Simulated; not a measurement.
# Dipole repulsion and the weakening of the Ca bond on Hf(0001) between 1/9 and 1/4 monolayer

Calcium on a metal surface gives up part of its charge and lowers the work function, which is useful in an electron emitter. The same charge transfer makes the adatoms repel one another, so a denser film is held less firmly. How much of the weakening between 1/9 and 1/4 monolayer on Hf(0001) follows from this repulsion, if the dipoles are read from the work function?

## From work function to repulsion

Let each adatom carry a charge $q$ at height $d$ above the image plane of the metal, and let $\mu=qd$. A sheet of $n$ such dipoles per area, positive end outwards, shifts the work function by the Helmholtz relation

$$\Delta\phi=-\frac{e\,n\mu}{\varepsilon_0}.$$

Two adatoms a distance $r$ apart repel directly, and each is attracted by the other's image:

$$w(r)=\frac{q^2}{4\pi\varepsilon_0}\left[\frac1r-\frac1{\sqrt{r^2+4d^2}}\right]\approx\frac{2\mu^2}{4\pi\varepsilon_0r^3}\left(1-\frac{3d^2}{r^2}\right).$$

The point-dipole approximation drops the last bracket. Summing over a triangular net and sharing each pair between two adatoms gives $\mu^2Sn^{3/2}/4\pi\varepsilon_0$ per adatom, where $S$ is the lattice sum of $1/r^3$ in units of $n^{3/2}$.

The dipoles also shrink in each other's field. For a linear polarisability $\alpha$ and a lone-adatom dipole $\mu_0$, the energy per adatom is

$$U=\frac{(\mu-\mu_0)^2}{2\alpha}+\frac{\mu^2Sn^{3/2}}{4\pi\varepsilon_0}.$$

Setting $dU/d\mu=0$ gives Topping's result, and putting it back gives the energy:

$$\frac1\mu=\frac1{\mu_0}\left(1+\frac{2\alpha Sn^{3/2}}{4\pi\varepsilon_0}\right),\qquad U=\frac{\mu\mu_0Sn^{3/2}}{4\pi\varepsilon_0}.$$

## The dipoles

| quantity | symbol | value | unit | origin |
| --- | --- | --- | --- | --- |
| area of the 1×1 cell | $A_1$ | 8.868 | Å² | from the measured lattice constant |
| work function of the clean face | $\phi_0$ | 4.332 | eV | computed [1] |
| work function at 1/9 ML | $\phi_1$ | 2.928 | eV | computed [1] |
| work function at 1/4 ML | $\phi_2$ | 2.146 | eV | computed [1] |
| lattice sum Σ 1/r³ over a triangular net, in units of n^(3/2) | $S$ | 8.893 | – | pure number |
| total energy of the clean slab, 1×1 cell | $E_{clean}$ | −62883.4700 | eV | computed [1] |
| total energy of the cell of 9 surface atoms with one Ca | $E_1$ | −5.67768823×10⁵ | eV | computed [1] |
| total energy of the cell of 4 surface atoms with one Ca | $E_2$ | −2.53351288×10⁵ | eV | computed [1] |

[1] Computed: unnamed code, plane-wave DFT, PBE, built-in PAW.

Constants: $e^2/4\pi\varepsilon_0$ = 14.4 eV Å.

Subscripts 1 and 2 on $n$, $\mu$ and $U$ denote 1/9 and 1/4 monolayer. With one adatom on nine surface cells,

$$n_1=\frac1{9A_1}=\frac1{9\times8.868}=0.01253\ \text{Å}^{-2}.$$

Since $e/\varepsilon_0=4\pi(e^2/4\pi\varepsilon_0)/e$, the Helmholtz relation gives the dipole directly in $e$ Å:

$$\mu_1=-\frac{2.928-4.332}{4\pi\times14.4\times0.01253}=\frac{1.404}{2.267}=0.619\ e\,\text{Å}.$$

At the higher coverage,

$$n_2=\frac1{4\times8.868}=0.02819\ \text{Å}^{-2},$$

$$\mu_2=-\frac{2.146-4.332}{4\pi\times14.4\times0.02819}=\frac{2.186}{5.101}=0.429\ e\,\text{Å}.$$

The straight line of $1/\mu$ against $n^{3/2}$ through these two points, continued to zero coverage, gives the lone dipole:

$$\mu_0=\frac{n_2^{3/2}-n_1^{3/2}}{n_2^{3/2}/\mu_1-n_1^{3/2}/\mu_2}=\frac{0.003330}{0.007646-0.003269}=0.761\ e\,\text{Å}.$$

## The two energies

The repulsion energies per adatom are

$$U_1=14.4\times8.893\times0.619\times0.761\times0.01253^{3/2}=0.0846\ \text{eV},$$

$$U_2=14.4\times8.893\times0.429\times0.761\times0.02819^{3/2}=0.198\ \text{eV}.$$

The units are eV Å × Å² × Å⁻³ = eV. The predicted weakening is

$$\Delta U=U_2-U_1=0.198-0.0846=0.113\ \text{eV}.$$

The total energies give the full change of adsorption energy. The energy of the free Ca atom cancels between the two coverages, leaving

$$\Delta E_{ad}=(E_2-4E_{clean})-(E_1-9E_{clean})=E_2-E_1+5E_{clean}.$$

All digits must be kept here, because the answer is a tiny remainder of large numbers:

$$\begin{aligned}
E_2-E_1&=-253351.288+567768.823=314417.535\ \text{eV},\\
\Delta E_{ad}&=314417.535-5\times62883.4700=0.185\ \text{eV}.
\end{aligned}$$

The positive sign means weaker binding at 1/4 monolayer.

| step | symbol | value | unit |
| --- | --- | --- | --- |
| adatoms an area at coverage 1 | $n_1$ | 0.01253 | Å⁻² |
| dipole an adatom at coverage 1, positive end outwards | $\mu_1$ | 0.619 | e Å |
| adatoms an area at coverage 2 | $n_2$ | 0.02819 | Å⁻² |
| dipole an adatom at coverage 2, positive end outwards | $\mu_2$ | 0.429 | e Å |
| dipole of a lone adatom, from 1/μ extrapolated in n^(3/2) | $\mu_0$ | 0.761 | e Å |
| dipole repulsion an adatom at coverage 1 | $U_1$ | 0.0846 | eV |
| dipole repulsion an adatom at coverage 2 | $U_2$ | 0.198 | eV |
| predicted weakening of the bond | $\Delta U$ | 0.113 | eV |
| change of adsorption energy from total energies | $\Delta E_{ad}$ | 0.185 | eV |

| quantity | by hand | reference | unit | hand value less reference |
| --- | --- | --- | --- | --- |
| change of adsorption energy | 0.113 | 0.185 (a) | eV | −0.0720 |

(a) Full calculation: the total energies in the data.

## What the dipoles explain

Dipole repulsion supplies about three fifths of the computed weakening and falls short by 0.072 eV. The reference is a PBE calculation, not a measurement. It comes from the same runs as the work functions, so the comparison tests the electrostatic model and not the functional.

Numerical noise may account for much of the shortfall. The slabs are thin, and the energy differences are uncertain by some hundredths of an eV. An error of 0.01 eV in $E_{clean}$ alone would enter five times, as 0.05 eV, although the commensurate k meshes help such errors to cancel. If the reference is uncertain by 0.05 eV, the dipole share lies between roughly one half and four fifths.

The two-point extrapolation to $\mu_0$ looks like the weak step, but it does not affect the difference. Inserting the expression for $\mu_0$ into $U_2-U_1$ gives

$$\Delta U=\frac{S\mu_1\mu_2}{4\pi\varepsilon_0}\left(n_2^{3/2}-n_1^{3/2}\right),$$

from which $\mu_0$ has dropped out. The assumption of a linear response remains, and its effect can be bounded. At the minimum, a small change of $n^{3/2}$ alters the energy only through the explicit repulsion term, so $dU/d(n^{3/2})=S\mu^2/4\pi\varepsilon_0$ for any law of internal response. If the dipole falls steadily from $\mu_1$ to $\mu_2$, then $\Delta U$ must lie between $\mu_2/\mu_1$ and $\mu_1/\mu_2$ times the value found, or roughly between 0.08 and 0.16 eV. A different response could therefore narrow the gap, but could not close it without some help from the noise.

The finite height of the charge works the other way. The nearest neighbours at 1/4 monolayer are two surface lattice spacings apart, about 6.4 Å from the cell area. For an assumed height of 1 to 1.5 Å above the image plane, the dropped factor $1-3d^2/r^2$ reduces their repulsion by about a tenth. That would lower the estimate by some 0.01 eV and widen the gap slightly. The point-dipole form is thus serviceable here, but it would fail in a denser film, where the spacing approaches the height.

If better-converged energies still gave a weakening above the upper bound of roughly 0.16 eV, something beyond dipole repulsion would have to contribute. One candidate, conjectured here, is competition between neighbouring Ca atoms for the same surface electrons of hafnium, which would weaken each bond without appearing as a dipole–dipole energy.

Wall times in the study that this comes from, which may hold more runs than are used here (PBE, cutoff 420 eV), all on 4 threads of Arm Neoverse V1, shared host:

| run | formula | atoms | k-mesh | wall time |
| --- | --- | --- | --- | --- |
| relaxation of atoms | Hf | 4 | 12×12×1 | 33 s |
| relaxation of atoms | CaHf36 | 37 | 4×4×1 | 30 min |
| relaxation of atoms and DOS | CaHf16 | 17 | 6×6×1 | 6.7 min |
